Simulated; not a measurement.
# How the conductance of TaN/GaN/Mo changes with thickness, part 2 of 6

How fast does the current through TaN/GaN/Mo fall with each added layer? The lower electrode is TaN rock salt(001), the upper one Mo bcc(001); the barrier is GaN rock salt(001) (non-polar). In the first transport cell, after relaxation, the nearest pair of electrode and barrier is N–Ga at 2.14 Å, along the normal, at the lower face and Mo–N at 2.10 Å, along the normal, at the upper one. All share a net of side 3.125 Å, which strains the lower electrode by +0.0 %, the upper one by -0.8 % and the barrier by +3.5 %, against typed lattice constants near PBE's. The first steps treat the bulk electrodes alone.

PBE DFT, plane waves, PAW files (the session's first sound run).

So far. Step 2 (Layer spacing of the electrode, 4 atoms, electrode TaN …): Little changed from the start: no atom moved by 0.005 Å and no cell edge by 0.1 %.

### Step 4. Relaxation

System of this step: TaN/GaN/Mo. The cell holds 20 atoms: 8 N, 4 Ta, 4 Ga and 4 Mo. Cell: a = 3.125 Å, b = 3.125 Å, c = 38.390 Å, α = 90.0°, β = 90.0°, γ = 90.0°. Vacuum lies along c.

The starting distances are typed guesses, too rough for a quantity that is exponential in distance. A short slab in vacuum serves: only the barrier and the layers next to it are taken over, and later cells can add or drop layers in the barrier's middle. The dipole correction removes the field that unlike faces would set up across the vacuum.

Contents of input.yaml:

```yaml
crystal:
  lattice:
    - [3.125, 0.0, 0.0]
    - [0.0, 3.125, 0.0]
    - [0.0, 0.0, 38.3899734969]
  atoms:
    - { symbol: "N", position: [0.5, 0.5, 0.2083877448] }
    - { symbol: Ta, position: [0.0, 0.0, 0.2083877448] }
    - { symbol: "N", position: [0.0, 0.0, 0.265960171] }
    - { symbol: Ta, position: [0.5, 0.5, 0.265960171] }
    - { symbol: "N", position: [0.5, 0.5, 0.3235325972] }
    - { symbol: Ta, position: [0.0, 0.0, 0.3235325972] }
    - { symbol: "N", position: [0.0, 0.0, 0.3811050234] }
    - { symbol: Ta, position: [0.5, 0.5, 0.3811050234] }
    - { symbol: "N", position: [0.5, 0.5, 0.4451842549] }
    - { symbol: Ga, position: [0.0, 0.0, 0.4451842549] }
    - { symbol: "N", position: [0.0, 0.0, 0.4994355015] }
    - { symbol: Ga, position: [0.5, 0.5, 0.4994355015] }
    - { symbol: "N", position: [0.5, 0.5, 0.553686748] }
    - { symbol: Ga, position: [0.0, 0.0, 0.553686748] }
    - { symbol: "N", position: [0.0, 0.0, 0.6079379945] }
    - { symbol: Ga, position: [0.5, 0.5, 0.6079379945] }
    - { symbol: Mo, position: [0.0, 0.0, 0.6678494711] }
    - { symbol: Mo, position: [0.5, 0.5, 0.7091037325] }
    - { symbol: Mo, position: [0.0, 0.0, 0.7503579938] }
    - { symbol: Mo, position: [0.5, 0.5, 0.7916122552] }
kpoints:
  mp_grid: { grid: [8, 8, 1] }
scf:
  occupations: { method: fermi_dirac, width: 0.1 }
  max_iter: 150
hamiltonian:
  xc: pbe
efield:
  axis: 3
  dipole_correction: true
relax:
  f_tol: 0.04
  max_steps: 60
output:
  forces: true
```

Command:

```console
$ dft run input.yaml --threads 4 --pin off --max-ram 10240MiB --backend cpu --events-out ev --progress --plain --runs-dir out
```

Numbers of over 12 decimals in the logs are rounded to 6 here.

The program printed:

```text
[...]
Crystal: 20 atoms, lattice volume = 374.902 Å³
Basis set: ecut = 420 eV, 7393 PW (Γ), exchange–correlation on 48×48×540 points (8 copies of the dense FFT grid, shifted against one another)
Bands: 120, of which v1, the nominal top of the filled ones, is band 100 counted from 1 (99 counted from 0)
Symmetry: 8 space group operations
[...]
k-points: 15 of 64
[...]
SCF iter   1: F=—  HF=-77759.226750 eV  |F-HF|=—  |Δ(HF+E_count)|=         —  Δρ=9.76e-3  dr2=7.75e0  ethr=1.77e-3  p=-0.026 e·Å  D=-1.26e-2 V/Å  ΔV_dip=0.48 eV  dr2_dipole=1.73e0  V_vac-E_F(+/−)=4.06/3.58 eV  ⟨swp⟩=7.3  Hψ=8187  notcnv=0
efield: sawtooth ramp at fractional position 0.9500 (placed from the atoms, in the widest stretch of the axis that holds none; the zero of the levels goes with the place), width 0.1000; the density the first Hamiltonian is built on has a dipole p = -0.026 e·Å; the dipole correction subtracts the counter field D = -1.26e-2 V/Å, which shifts the + side's vacuum level by +0.48 eV against the − side's; the planar-averaged density in the ramp window peaks in size at 9.8e-5 e/Å³
[...]
SCF iter   2: F=—  HF=-77759.064940 eV  |F-HF|=—  |Δ(HF+E_count)|=   1.62e-1  Δρ=4.30e-3  dr2=4.33e-1  ethr=1.77e-3  p=-0.016 e·Å  D=-7.59e-3 V/Å  ΔV_dip=0.29 eV  dr2_dipole=4.26e-1  V_vac-E_F(+/−)=3.91/3.62 eV  ⟨swp⟩=2.1  Hψ=2293  notcnv=0
[...]
SCF iter   6: F=-77759.056544 eV  HF=-77759.056563 eV  |F-HF|=1.87e-5  |Δ(HF+E_count)|=   2.04e-5  Δρ=4.94e-5  dr2=2.36e-5  ethr=2.00e-8  p=-0.011 e·Å  D=-5.35e-3 V/Å  ΔV_dip=0.21 eV  dr2_dipole=1.08e-7  V_vac-E_F(+/−)=3.88/3.67 eV  ⟨swp⟩=4.2  Hψ=8102  notcnv=0
WARN: efield: at this solve's end the planar-averaged density reaches 3.29e-5 e/Å³ inside the ramp window [0.9240, 0.0760] (bound 1e-5 e/Å³), and -1.38e-5 e/Å³ on another of its planes; by the running means of the window's planes the mean density over a ramp is at most 3.05e-5 e/Å³, which is held to the bound (the quickstart, § The vacuum guard, A window that rings); the window's nearer edge stands 5.08 Å from this s [...]
SCF 1 converged in 6 iterations: F = -77759.056544 eV  dr2 = 2.36e-5
[...]
relax step   1: F+E_penalty+E_count = -77759.05654419 eV  Δ(F+E_penalty+E_count) = +0.000e0 eV  max|allowed force component| = 2.063e0 eV/Å  Δτ_max = 0.0000 Å  (6 SCF iters, dr2 threshold 4.00e-5 eV, accepted)
[...]
SCF iter   1: F=—  HF=-77760.055436 eV  |F-HF|=—  |Δ(HF+E_count)|=         —  Δρ=1.28e-2  dr2=1.27e0  ethr=6.60e-4  p=-0.011 e·Å  D=-5.35e-3 V/Å  ΔV_dip=0.21 eV  dr2_dipole=2.02e-2  V_vac-E_F(+/−)=3.96/3.75 eV  ⟨swp⟩=1.4  Hψ=6631  notcnv=0  defer=1
efield: sawtooth ramp at fractional position 0.9500 (handed on by an earlier solve), width 0.1000; the density the first Hamiltonian is built on has a dipole p = -0.011 e·Å; the dipole correction subtracts the counter field D = -5.35e-3 V/Å, which shifts the + side's vacuum level by +0.21 eV against the − side's; the planar-averaged density in the ramp window peaks in size at 3.4e-5 e/Å³
[...]
SCF iter   2: F=—  HF=-77759.996496 eV  |F-HF|=—  |Δ(HF+E_count)|=   5.89e-2  Δρ=6.83e-3  dr2=4.53e-1  ethr=6.33e-4  p=-0.035 e·Å  D=-1.70e-2 V/Å  ΔV_dip=0.65 eV  dr2_dipole=4.32e-2  V_vac-E_F(+/−)=3.74/3.08 eV  ⟨swp⟩=3.2  Hψ=3152  notcnv=0  defer=1
[...]
SCF iter   7: F=-77759.940235 eV  HF=-77759.940240 eV  |F-HF|=5.54e-6  |Δ(HF+E_count)|=   6.71e-6  Δρ=3.05e-5  dr2=9.62e-6  ethr=4.51e-8  p=-0.046 e·Å  D=-2.22e-2 V/Å  ΔV_dip=0.85 eV  dr2_dipole=9.54e-7  V_vac-E_F(+/−)=3.83/2.98 eV  ⟨swp⟩=4.5  Hψ=5765  notcnv=0
[...]
SCF 2 converged in 7 iterations: F = -77759.940235 eV  dr2 = 9.62e-6
[...]
relax step   2: F+E_penalty+E_count = -77759.94023459 eV  Δ(F+E_penalty+E_count) = -8.837e-1 eV  max|allowed force component| = 9.578e-1 eV/Å  Δτ_max = 0.1947 Å  (7 SCF iters, dr2 threshold 1.00e-4 eV, accepted)
SCF iter   1: F=—  HF=-77760.785395 eV  |F-HF|=—  |Δ(HF+E_count)|=         —  Δρ=2.55e-2  dr2=4.71e1  ethr=3.10e-3  p=-0.046 e·Å  D=-2.22e-2 V/Å  ΔV_dip=0.85 eV  dr2_dipole=4.97e1  V_vac-E_F(+/−)=3.92/3.07 eV  ⟨swp⟩=6.4  Hψ=5367  notcnv=0  defer=3
[...]
SCF iter   7: F=-77760.276394 eV  HF=-77760.276413 eV  |F-HF|=1.90e-5  |Δ(HF+E_count)|=   1.01e-5  Δρ=4.27e-5  dr2=1.95e-5  ethr=2.87e-8  p=-0.021 e·Å  D=-1.01e-2 V/Å  ΔV_dip=0.39 eV  dr2_dipole=6.52e-6  V_vac-E_F(+/−)=3.83/3.44 eV  ⟨swp⟩=3.9  Hψ=7653  notcnv=0
SCF 3 converged in 7 iterations: F = -77760.276394 eV  dr2 = 1.95e-5
relax step   3: F+E_penalty+E_count = -77760.27639369 eV  Δ(F+E_penalty+E_count) = -3.362e-1 eV  max|allowed force component| = 2.351e0 eV/Å  Δτ_max = 0.1952 Å  (7 SCF iters, dr2 threshold 5.73e-5 eV, accepted)
[...]
relax step   4: F+E_penalty+E_count = -77760.49199201 eV  Δ(F+E_penalty+E_count) = -2.156e-1 eV  max|allowed force component| = 4.564e-1 eV/Å  Δτ_max = 0.1357 Å  (6 SCF iters, dr2 threshold 1.00e-4 eV, accepted)
[...]
relax step   5: F+E_penalty+E_count = -77760.52758114 eV  Δ(F+E_penalty+E_count) = -3.559e-2 eV  max|allowed force component| = 2.851e-1 eV/Å  Δτ_max = 0.0864 Å  (6 SCF iters, dr2 threshold 1.30e-5 eV, accepted)
[...]
relax step   6: F+E_penalty+E_count = -77760.53678364 eV  Δ(F+E_penalty+E_count) = -9.203e-3 eV  max|allowed force component| = 9.547e-2 eV/Å  Δτ_max = 0.0388 Å  (6 SCF iters, dr2 threshold 5.08e-6 eV, accepted)
[...]
relax step   7: F+E_penalty+E_count = -77760.53737446 eV  Δ(F+E_penalty+E_count) = -5.908e-4 eV  max|allowed force component| = 1.010e-1 eV/Å  Δτ_max = 0.0139 Å  (7 SCF iters, accepted)
SCF iter   1: F=—  HF=-77760.538114 eV  |F-HF|=—  |Δ(HF+E_count)|=         —  Δρ=5.12e-4  dr2=1.65e-3  ethr=1.19e-5  p=-0.040 e·Å  D=-1.91e-2 V/Å  ΔV_dip=0.73 eV  dr2_dipole=4.11e-4  V_vac-E_F(+/−)=3.82/3.09 eV  ⟨swp⟩=2.0  Hψ=3273  notcnv=0  defer=7
[...]
SCF iter   7: F=-77760.538072 eV  HF=-77760.538072 eV  |F-HF|=1.31e-9  |Δ(HF+E_count)|=   1.73e-8  Δρ=1.09e-6  dr2=6.58e-9  ethr=5.00e-11  p=-0.040 e·Å  D=-1.91e-2 V/Å  ΔV_dip=0.73 eV  dr2_dipole=2.36e-10  V_vac-E_F(+/−)=3.82/3.09 eV  ⟨swp⟩=5.1  Hψ=6434  notcnv=0
SCF 8 converged in 7 iterations: F = -77760.538072 eV  dr2 = 6.58e-9
relax step   8: F+E_penalty+E_count = -77760.53807224 eV  Δ(F+E_penalty+E_count) = -6.978e-4 eV  max|allowed force component| = 9.398e-3 eV/Å  Δτ_max = 0.0067 Å  (7 SCF iters, accepted)
SCF converged after 7 iterations
Free energy (F): -77760.538072 eV
[...]
Internal energy: -77760.268806 eV  (E = F + TS)
E sigma→0 (E₀):  -77760.403439 eV
Entropy (-TS):   -0.269266 eV (-13.463 meV/atom)
Fermi energy:    9.902397 eV
Dipole field:    D = -0.019118 V/Å  (p = -0.039610 e·Å, saw-weighted, corrected)
Work function:   Φ+ = 3.8236 eV   Φ− = 3.0897 eV
Levels:          The Fermi level and band energies are counted from a zero that moves with the ramp; work functions are not
[...]
--- Forces (eV/Å), atoms counted from 1 ---
  atom   1  N      0.00000000     0.00000000     0.00097487
  atom   2  Ta     0.00000000     0.00000000     0.00240396
  atom   3  N     -0.00000000     0.00000000     0.00495828
  atom   4  Ta    -0.00000000     0.00000000    -0.00220032
  atom   5  N     -0.00000000     0.00000000    -0.00085591
  atom   6  Ta     0.00000000     0.00000000    -0.00024024
  atom   7  N      0.00000000     0.00000000    -0.00493928
  atom   8  Ta    -0.00000000     0.00000000    -0.00186290
  atom   9  N      0.00000000     0.00000000     0.00105253
  atom  10  Ga    -0.00000000     0.00000000     0.00288234
  atom  11  N      0.00000000     0.00000000    -0.00641418
  atom  12  Ga    -0.00000000     0.00000000     0.00660910
  atom  13  N      0.00000000     0.00000000     0.00079576
  atom  14  Ga     0.00000000     0.00000000    -0.00466953
  atom  15  N     -0.00000000     0.00000000     0.00939523
  atom  16  Ga     0.00000000     0.00000000    -0.00338924
  atom  17  Mo     0.00000000     0.00000000    -0.00701372
  atom  18  Mo     0.00000000     0.00000000     0.00112601
  atom  19  Mo    -0.00000000     0.00000000     0.00193362
  atom  20  Mo     0.00000000     0.00000000    -0.00061146
  max |Σ_I F_I| component: 6.51e-5 eV/Å
--- Relaxed structure (8 steps of the walk, 8 accepted, 0 SCFs on fresh bases) ---
  F+E_penalty+E_count = -77760.53807224 eV   max|allowed force component| = 9.398e-3 eV/Å
  atoms:
    - { symbol: N, position: [0.5, 0.5, 0.205938] }
    - { symbol: Ta, position: [0, 0.0, 0.215957] }
    - { symbol: N, position: [0, 0.0, 0.272144] }
    - { symbol: Ta, position: [0.5, 0.5, 0.266555] }
    - { symbol: N, position: [0.5, 0.5, 0.324701] }
    - { symbol: Ta, position: [0, 0.0, 0.332785] }
    - { symbol: N, position: [0, 0.0, 0.391059] }
    - { symbol: Ta, position: [0.5, 0.5, 0.384944] }
    - { symbol: N, position: [0.5, 0.5, 0.443147] }
    - { symbol: Ga, position: [0, 0.0, 0.446746] }
    - { symbol: N, position: [0, 0.0, 0.499317] }
    - { symbol: Ga, position: [0.5, 0.5, 0.500371] }
    - { symbol: N, position: [0.5, 0.5, 0.553836] }
    - { symbol: Ga, position: [0, 0.0, 0.554270] }
    - { symbol: N, position: [0, 0.0, 0.606384] }
    - { symbol: Ga, position: [0.5, 0.5, 0.611310] }
    - { symbol: Mo, position: [0, 0.0, 0.660972] }
    - { symbol: Mo, position: [0.5, 0.5, 0.697808] }
    - { symbol: Mo, position: [0, 0.0, 0.742758] }
    - { symbol: Mo, position: [0.5, 0.5, 0.778382] }
```

The job ended after 2.3 min (4 threads of Arm Neoverse V1, shared host; peak memory 1.4 GiB).

Relaxation path:

```csv
step,energy less that of the first step (eV),largest force component (eV/Å)
1,0.0000,2.0634
2,-0.8837,0.9578
3,-1.2198,2.3507
4,-1.4354,0.4564
5,-1.4710,0.2851
6,-1.4802,0.0955
7,-1.4808,0.1010
8,-1.4815,0.0094
```

The run keeps the 8 symmetry operations that it works with, so distortions that break them were not tested.

The atoms that moved most (Å):

```csv
atom,dx,dy,dz,length
Mo20,0.000,0.000,-0.508,0.508
Mo18,0.000,0.000,-0.434,0.434
N7,0.000,0.000,0.382,0.382
Ta6,0.000,0.000,0.355,0.355
Mo19,0.000,0.000,-0.292,0.292
Ta2,0.000,0.000,0.291,0.291
Mo17,0.000,0.000,-0.264,0.264
N3,0.000,0.000,0.237,0.237
```

Numbers from this step:

* free energy: -77760.5381 eV
* Fermi energy: 9.902 eV

The largest force component on a free atom ends at 0.0094 eV/Å. At one or more of this run's solves the program warned of density in the dipole ramp over its bound, where dipole, forces and levels can be off.

[end of part 2 of 6]

[Logs are printed without paths, hosts, clocks, repeated set-up lines and the standing remarks that a program may print on its own settings, such as how far it seeks lower states.]

[Hosts, paths, dates, database ids (printed as entryN), source tags and the programs' standing remarks are cut or masked in the printed files.]
